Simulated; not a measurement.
# Phonon-limited resistivity of VRe2 in the C11b ordering, part 2 of 4

How good a conductor is VRe2 in the C11b ordering when only phonons scatter, and how much computing does the answer need?

DFT PBE, scalar-relativistic, plane waves, PAW.

So far. Step 4 (Relaxation): The largest force is now 0.0028 eV/Å and the largest stress component 0.0096 GPa. Step 5 (Tight relaxation): The largest force is now 2.3e-4 eV/Å and the largest stress component 0.0040 GPa, small enough for phonons. The relaxed cell has a = 3.053, c = 9.230 Å (conventional setting).

The structure was built from a prototype and need not be the compound's stable phase.

## Step 6: Phonons by linear response: q 2×2×2, k 6×6×6

Before any scattering is computed, the phonons show whether the structure is a minimum.

input.yaml

```yaml
crystal:
  lattice:
    - [3.0528301919, 0.0, 0.0]
    - [0.0, 3.0528301919, 0.0]
    - [1.5264150959, 1.5264150959, 4.614861986]
  atoms:
    - { symbol: V, position: [0.0, 0.0, 0.0] }
    - { symbol: Re, position: [0.6614453627, 0.6614453627, 0.6771092745] }
    - { symbol: Re, position: [0.3385546373, 0.3385546373, 0.3228907255] }
kpoints:
  mp_grid: { grid: [6, 6, 6] }
hamiltonian:
  xc: pbe
scf:
  occupations: { method: methfessel_paxton, width: 0.2 }
output:
  eigenvalues: true
phonons:
  method: dfpt
  qmesh: [2, 2, 2]
  temperatures: { t_max: 1000, t_step: 50 }
  qpath:
    path:
      - [[0.0, 0.0, 0.0], [0.5, 0.5, 0.5], [0.5, 0.5, 0.75], [0.5, 0.0, 0.5], [0.0, 0.0, 0.0], [0.0, 0.0, 0.5], [0.44529867, 0.0, 0.72264934]]
      - [[0.55470133, 0.0, 0.27735066], [0.0, 0.0, 0.0]]
      - [[0.5, 0.5, 0.5], [0.55470133, 0.44529867, 0.5]]
      - [[0.44529867, 0.44529867, 0.94529867], [0.0, 0.0, 0.5]]
    npoints: 10
```

Run with:

```sh
> dft run input.yaml --threads 4 --pin off --max-ram 8192MiB --backend cpu --events-out ev --progress --plain --runs-dir out
```

Numbers of over 12 decimals in the logs are rounded to 6 here.

Log:

```text
[...]
Crystal: 3 atoms, lattice volume = 43.009 Å³
Basis set: ecut = 420 eV, 859 PW (Γ), exchange–correlation on 72×72×72 points (8 copies of the dense FFT grid, shifted against one another)
Bands: 26, of which v1, the nominal top of the filled ones, is band 22 counted from 1 (21 counted from 0)
Symmetry: 16 space group operations
k-points: 30 of 216
[...]
SCF iter   1: F=—  HF=-24649.077051 eV  |F-HF|=—  |Δ(HF+E_count)|=         —  Δρ=4.83e-3  dr2=2.79e-3  ethr=1.77e-3  ⟨swp⟩=4.6  Hψ=2737  notcnv=0
[...]
SCF iter   9: F=-24649.079468 eV  HF=-24649.079468 eV  |F-HF|=7.28e-12  |Δ(HF+E_count)|=  1.82e-11  S|Δr|=    0.00e0  Δρ=4.79e-8  dr2=6.64e-13  ethr=1.00e-12  ⟨swp⟩=5.2  Hψ=3191  notcnv=0
SCF 1 converged in 9 iterations: F = -24649.079468 eV  dr2 = 6.64e-13
[...]
phonons: the bands overlap, so this run is a metal and interpolates without the dipole-dipole term. If the crystal is really an insulator or semiconductor, its LO-TO splitting is missing
NSCF: frozen V_eff on 30 k-points
[...]
DFPT response loops at q = (0, 0, 0) (fractional): preconditioner auto → Kerker (q_TF=auto, 2.728 Å⁻¹) (partly filled bands, converged f_vac=0.000); β = 1.00, the filter's whole step (`scf.mixing.beta` (0.50) is not read by the response loops under this deck's `scf.mixing.preconditioner`; to damp them name `kerker` or `kerker_dos`, under which they read `scf.mixing.beta`, and type it under 1.00, their step now; both keys bind the ground state too); Broyden in place of MSR1
[...]
SCF converged after 9 iterations
Stability not checked: this state was not tested for a lower state beside it, because cold or Methfessel-Paxton smearing, or corrected tetrahedra, fill the levels in a way that the test cannot read (fill_not_monotonic; see scf.lower_state_search)
Free energy (F): -24649.079468 eV
[...]
Internal energy: -24649.073198 eV  (E = F + TS)
E sigma→0 (E₀):  -24649.077900 eV
Entropy (-TS):   -0.006270 eV (-2.090 meV/atom)
Fermi energy:    22.245655 eV
Step filling:    the computed levels leave a gap of 0.0317 eV = 0.2 smearing widths at the electron count; against every level under it full and every level over it empty, smearing changes F+E_penalty+E_count by -0.733 meV and its σ→0 estimate by +0.834 meV
[...]
--- Band table (eV; the first three rows and the last of 30) ---
  k-point 0: bands = [... 18 lower, 20.4188, 20.6214, 22.3529, 22.3529, 22.7335, 22.7335, 23.4874, 23.4979]
  k-point 1: bands = [... 18 lower, 20.3203, 20.7405, 21.7338, 21.7338, 23.2003, 23.2528, 23.6023, 23.7116]
  k-point 2: bands = [... 18 lower, 20.1178, 21.0889, 21.3432, 21.3432, 22.4114, 22.4434, 23.9011, 24.5350]
  k-point 29: bands = [... 18 lower, 19.5697, 21.2200, 22.1631, 23.5523, 23.7393, 23.9532, 24.3307, 24.3749]
--- Phonons (Γ-DFPT): 4 representative perturbations + reference (Σ response iterations 12) ---
  ASR residual: 8.077e-5 → 0.000e0 eV/Å²; symmetrization residual: 7.778e-6 eV/Å²
  ASR residual per site (eV/Å²): 1.92e-5 8.08e-5 8.08e-5
  Γ frequencies (cm⁻¹): 0.00 0.00 0.00 140.01 140.01 176.16 218.03 218.03 272.63
--- Phonons (arbitrary-q DFPT): 4 irreducible q on the 2×2×2 mesh ---
  q = [0.0000, 0.0000, 0.0000] (star 1, of the zone-centre solve; hermiticity 1.14e-6, symmetrization 1.22e-10): -0.00 -0.00 0.00 140.01 140.01 176.16 218.03 218.03 272.63
  q = [0.0000, 0.0000, -0.5000] (star 1, 4 solved perturbations in 152 linear systems a pass and spin channel, the states on 46 of 216 k-point pairs; hermiticity 2.02e-7, symmetrization 1.21e-9): -40.89 -40.89 87.52 87.52 98.21 144.78 150.59 150.59 209.67
  q = [0.0000, -0.5000, 0.0000] (star 4, 6 solved perturbations on 68 of 216 k-point pairs; hermiticity 1.10e-6, symmetrization 8.84e-11): 100.14 105.98 115.92 123.66 152.90 174.35 204.72 242.29 314.60
[...]
sum rule: each row above includes the acoustic sum rule's correction from the zone centre's row sums; it moved no ω² by more than (0.34 cm⁻¹)²
  mesh force constants: q→R imaginary residual 1.52e-17; ASR residual 8.077e-5 → 0.000e0 eV/Å²; symmetrization residual 1.066e-14 eV/Å²
  interpolated dispersion: 94 rows × 9 modes
  density of states and harmonic sums: on the 22×22×14 q-mesh, interpolated from the force constants of a 2×2×2 supercell (no non-analytic term)
  largest difference from the sums on the solved wave vectors: F 1.13e-1 eV, S 1.66e-4 and C_V 5.35e-5 eV/K
  zero-point energy: 0.092280 eV/cell   skipped modes (ω ≤ 0): 14, of them read as no rigid motion or as one in doubt: 11 (4.132e-3 modes/cell left out, lowest -40.89 cm⁻¹)   left out of the sums: 5.08e-4 of the cell's modes: C_V's classical limit lies that fraction below 3 k_B per atom; for a crystal, a wire or a layer, F and S can be off by more, and a phonons.interpolated_qmesh denser along its periods is the remedy for the sampling
```

Wall time 39 s (4 threads of Arm Neoverse V1, shared host); peak memory 0.63 GiB; 2.5 min of CPU time.

Reading the cycles: dr2 is the Hartree energy of the density residual (eV), the measure of convergence; HF is the Harris–Foulkes estimate of the energy, which meets the free energy F at convergence.

This step gave:

- share of imaginary modes in the plain interpolation between solved wavevectors: 4.00e-4
- highest frequency, solved or plainly interpolated: 315.4 cm⁻¹

Solved on the 2×2×2 mesh alone; all other wavevectors are interpolated. The phonon branches at the labelled points (cm⁻¹):

```csv
point,branch 1,branch 2,branch 3,branch 4,branch 5,branch 6,branch 7,branch 8,branch 9
Γ,0,0,0,140,140,176,218,218,273
halfway,88,115,122,127,162,174,249,264,266
X,80,124,131,152,166,182,219,294,296
halfway,91,125,130,143,169,180,221,294,296
P,109,126,127,127,175,175,223,295,295
halfway,103,120,131,136,155,164,234,255,305
N,100,106,116,124,153,174,205,242,315
halfway,83,99,118,128,139,163,203,254,270
Γ,0,0,0,140,140,176,218,218,273
halfway,45,45,87,96,96,144,192,192,248
M,-41,-41,88,88,98,145,151,151,210
halfway,90,93,96,99,119,143,157,216,228
S,101,107,110,121,142,178,200,237,308
jump to S0,101,107,110,121,142,178,200,237,308
halfway,89,107,120,130,143,169,208,258,282
Γ,0,0,0,140,140,176,218,218,273
jump to X,80,124,131,152,166,182,219,294,296
halfway,81,124,131,152,166,180,219,294,296
R,85,124,130,153,165,176,220,292,294
jump to G,85,124,130,153,165,176,220,292,294
halfway,96,105,108,122,131,144,219,226,234
M,-41,-41,88,88,98,145,151,151,210
```

The phonon branches as a text plot (rows in cm⁻¹; labels by their first letter):

```
    307 |               ******                 ***
    292 |       ********      *               *   *    **
    278 |**    **      *       **  **        *        *  *
    263 |  ****         *        **  *             ***    *
    248 |    ***         * ******     *     *  **** *      *
    233 |  **   **     ****      **    *     **      *      *
    218 |**       *****           ***     ***       ************
    204 |                  *******   *  ** *   *****         *  *
    189 |          *                  *   *  **               *
    174 |***************  *****  ****  *     ***********      **
    159 |    **        *** *** **    *   * **          ****    **
    144 |****    ****     *   ******* * ***** *********   ****  *
    129 |  ***********************   * *  * ** ******  *** ** **
    115 |    ****    *  *********      *   * ******     *******
    100 |   **      * ***********     * ************    ** ******
     85 |  *********            **    * ****        *  *     * **
     70 |   *                    *     *  **       **         **
     55 |  *                     **  * *  *         **
     41 | *                       *   *              *         *
     26 | *                        * *                *
     11 |                           *
     -4 |*                                                      *
    -19 |                                                       *
    -33 |                               **
         Γ         X P      N       Γ   M     S|S    Γ|R|G      M
```

Lowest modes at the softest wavevector of the mesh. Modes at q = (0.000, 0.000, 0.500), with each element's share of the kinetic energy (negative means imaginary):

```
mode  frequency (cm⁻¹)  V %  Re %
   1             -40.9   22    78
   2             -40.9   22    78
   3              87.5    0   100
   4              87.5    0   100
   5              98.2   19    81
   6             144.8    0   100
```

Displacements in mode 2 (-40.9 cm⁻¹), the largest set to 1, in the home cell:
```
V1  -1.00 -0.33  0.00
Re2 -0.70 -0.23  0.00
Re3  0.70  0.23  0.00
```

Displacements in mode 6 (144.8 cm⁻¹), the largest set to 1, in the home cell:
```
V1  0.00 0.00 0.00
Re2 0.00 0.00 1.00
Re3 0.00 0.00 1.00
```

Among the solved wavevectors the lowest mode, translations apart, is -40.9 cm⁻¹, imaginary.

## Step 7: Phonons by linear response: q 2×2×2, k 8×8×8

An imaginary mode on so few k-points may come from the sampling, so the phonons are repeated with another k mesh.

input.yaml: that of step 6 with these lines changed.

```diff
@@ -10,3 +10,3 @@
 kpoints:
-  mp_grid: { grid: [6, 6, 6] }
+  mp_grid: { grid: [8, 8, 8] }
 hamiltonian:
```

Log:

```text
[...]
Crystal: 3 atoms, lattice volume = 43.009 Å³
Basis set: ecut = 420 eV, 859 PW (Γ), exchange–correlation on 72×72×72 points (8 copies of the dense FFT grid, shifted against one another)
Bands: 26, of which v1, the nominal top of the filled ones, is band 22 counted from 1 (21 counted from 0)
Symmetry: 16 space group operations
k-points: 59 of 512
[...]
SCF iter   1: F=—  HF=-24649.104914 eV  |F-HF|=—  |Δ(HF+E_count)|=         —  Δρ=5.30e-3  dr2=4.22e-3  ethr=1.77e-3  ⟨swp⟩=4.6  Hψ=5345  notcnv=0
[...]
SCF iter   9: F=-24649.106927 eV  HF=-24649.106927 eV  |F-HF|=0.00e0  |Δ(HF+E_count)|=  2.18e-11  S|Δr|=    0.00e0  Δρ=5.85e-8  dr2=2.17e-12  ethr=1.00e-12  ⟨swp⟩=5.4  Hψ=6238  notcnv=0
SCF 1 converged in 9 iterations: F = -24649.106927 eV  dr2 = 2.17e-12
[...]
SCF converged after 9 iterations
[...]
Free energy (F): -24649.106927 eV
[...]
Internal energy: -24649.109353 eV  (E = F + TS)
E sigma→0 (E₀):  -24649.107534 eV
Entropy (-TS):   0.002426 eV (0.809 meV/atom)
Fermi energy:    22.183142 eV
[...]
--- Band table (eV; the first three rows and the last of 59) ---
  k-point 0: bands = [... 18 lower, 20.4132, 20.6179, 22.3470, 22.3470, 22.7276, 22.7276, 23.4803, 23.4907]
  k-point 1: bands = [... 18 lower, 20.3559, 20.6851, 21.8813, 21.8813, 23.3206, 23.3986, 23.3986, 23.4660]
  k-point 2: bands = [... 18 lower, 20.2134, 20.8840, 21.4912, 21.4912, 22.8172, 22.8530, 23.7300, 24.3479]
  k-point 58: bands = [... 18 lower, 19.5014, 21.6774, 21.6774, 23.5755, 23.6971, 23.9390, 24.3223, 24.3737]
[...]
ASR residual: 6.748e-5 → 0.000e0 eV/Å²; symmetrization residual: 7.628e-6 eV/Å²
  ASR residual per site (eV/Å²): 6.44e-6 6.75e-5 6.75e-5
  Γ frequencies (cm⁻¹): 0.00 0.00 0.00 140.97 140.97 196.25 212.81 212.81 280.07
--- Phonons (arbitrary-q DFPT): 4 irreducible q on the 2×2×2 mesh ---
[...]
interpolated dispersion: 94 rows × 9 modes
[...]
zero-point energy: 0.097635 eV/cell   skipped modes (ω ≤ 0): 3   left out of the sums: 4.92e-5 of the cell's modes: C_V's classical limit lies that fraction below 3 k_B per atom; for a crystal, a wire or a layer, F and S can be off by more, and a phonons.interpolated_qmesh denser along its periods is the remedy for the sampling
```

Elapsed: 78 s, on 4 threads; peak memory 0.85 GiB.

Numbers from this step:

| Quantity | Value |
| --- | --- |
| zero point energy | 0.09764 eV/cell |
| share of imaginary modes in the plain interpolation between solved wavevectors | 0 |
| highest frequency, solved or plainly interpolated | 319.1 cm⁻¹ |
| Debye temperature (second moment) | 347 K |

Solved on the 2×2×2 mesh alone; all other wavevectors are interpolated. Phonon branches along the path, in cm⁻¹:

```
     point  branch 1  branch 2  branch 3  branch 4  branch 5  branch 6  branch 7  branch 8  branch 9
         Γ         0         0         0       141       141       196       213       213       280
   halfway       104       114       135       135       166       184       261       267       270
         X       110       134       137       161       172       185       240       301       309
   halfway       116       134       136       155       174       183       241       302       308
         P       124       135       135       147       178       178       242       305       305
   halfway       118       128       140       146       168       171       248       265       312
         N       118       121       125       130       167       181       213       253       319
   halfway        93        96       122       134       149       176       207       263       273
         Γ         0         0         0       141       141       196       213       213       280
   halfway        52        52        81       123       123       149       192       192       260
         M        72        89        89       100       100       144       163       163       224
   halfway        99        99       113       117       118       156       180       230       239
         S       116       118       120       132       154       186       210       248       314
jump to S0       116       118       120       132       154       186       210       248       314
   halfway       100       102       126       136       151       183       211       268       282
         Γ         0         0         0       141       141       196       213       213       280
 jump to X       110       134       137       161       172       185       240       301       309
   halfway       111       133       137       161       172       184       240       300       308
         R       112       133       136       161       171       181       240       299       307
 jump to G       112       133       136       161       171       181       240       299       307
   halfway       109       114       114       132       143       153       233       245       245
         M        72        89        89       100       100       144       163       163       224
```

The phonon branches as a text plot (rows in cm⁻¹; labels by their first letter):

```
    312 |         *** ********                 ***     *
    299 |       *******       *              **   *    ***
    286 |**    **      *       *   **                 *  **
    272 |  ****         *       ***  *             ***    *
    259 |    ***           ******     *     *   ****       *
    246 |   **  ***********            *     ***    *  ***  *
    233 |  **             *      **        **        *    *****
    219 |***               **      *    ****   ***    *      * **
    206 |                    *********       **   *****       *
    193 |***                      *** *   * *  **   ***        *
    179 |   ************  ********   * *   * **  ***   **      *
    166 |     **   *    ******          *** *          ***      *
    153 |  ***   ** *****     ***     *    *  ******      ****
    140 |******************   * ******  ***  * **********  ******
    126 |    * ***   ************     **    ******      *******
    113 |   * *******   *******        *  **********   *********
    100 |    **                **      ******                ****
     86 |   *                    *    * ***        **          **
     73 |  **                          ***          *           *
     60 |  *                     **                  *
     47 | *                       *  **              *
     33 | *                        * *                *
     20 |                          **                 *
      7 |*                          *
         Γ         X P      N       Γ   M     S|S    Γ|R|G      M
```

Lowest modes at the softest wavevector of the mesh. Modes at q = (0.000, 0.000, 0.500), with each element's share of the kinetic energy:

```csv
mode,frequency (cm⁻¹),V %,Re %
1,72.4,14,86
2,89.3,0,100
3,89.3,0,100
4,99.9,2,98
5,99.9,2,98
6,143.7,0,100
```

Displacements in mode 1 (72.4 cm⁻¹), the largest set to 1, in the home cell:
```
V1   0.00  0.00 -1.00
Re2  0.00  0.00 -0.91
Re3  0.00  0.00  0.91
```

Displacements in mode 4 (99.9 cm⁻¹), the largest set to 1, in the home cell:
```
V1  -0.43  0.06  0.00
Re2 -1.00  0.14  0.00
Re3  1.00 -0.14  0.00
```

Among the solved wavevectors the lowest mode, translations apart, is 72.4 cm⁻¹, so these are real on this k mesh.

(Part 2 of 4 ends here.)

[Logs are printed without paths, hosts, clocks, repeated set-up lines and the standing remarks that a program may print on its own settings, such as how far it seeks lower states.]

[Hosts, paths, dates, database ids (printed as entryN), source tags and the programs' standing remarks are cut or masked in the printed files.]
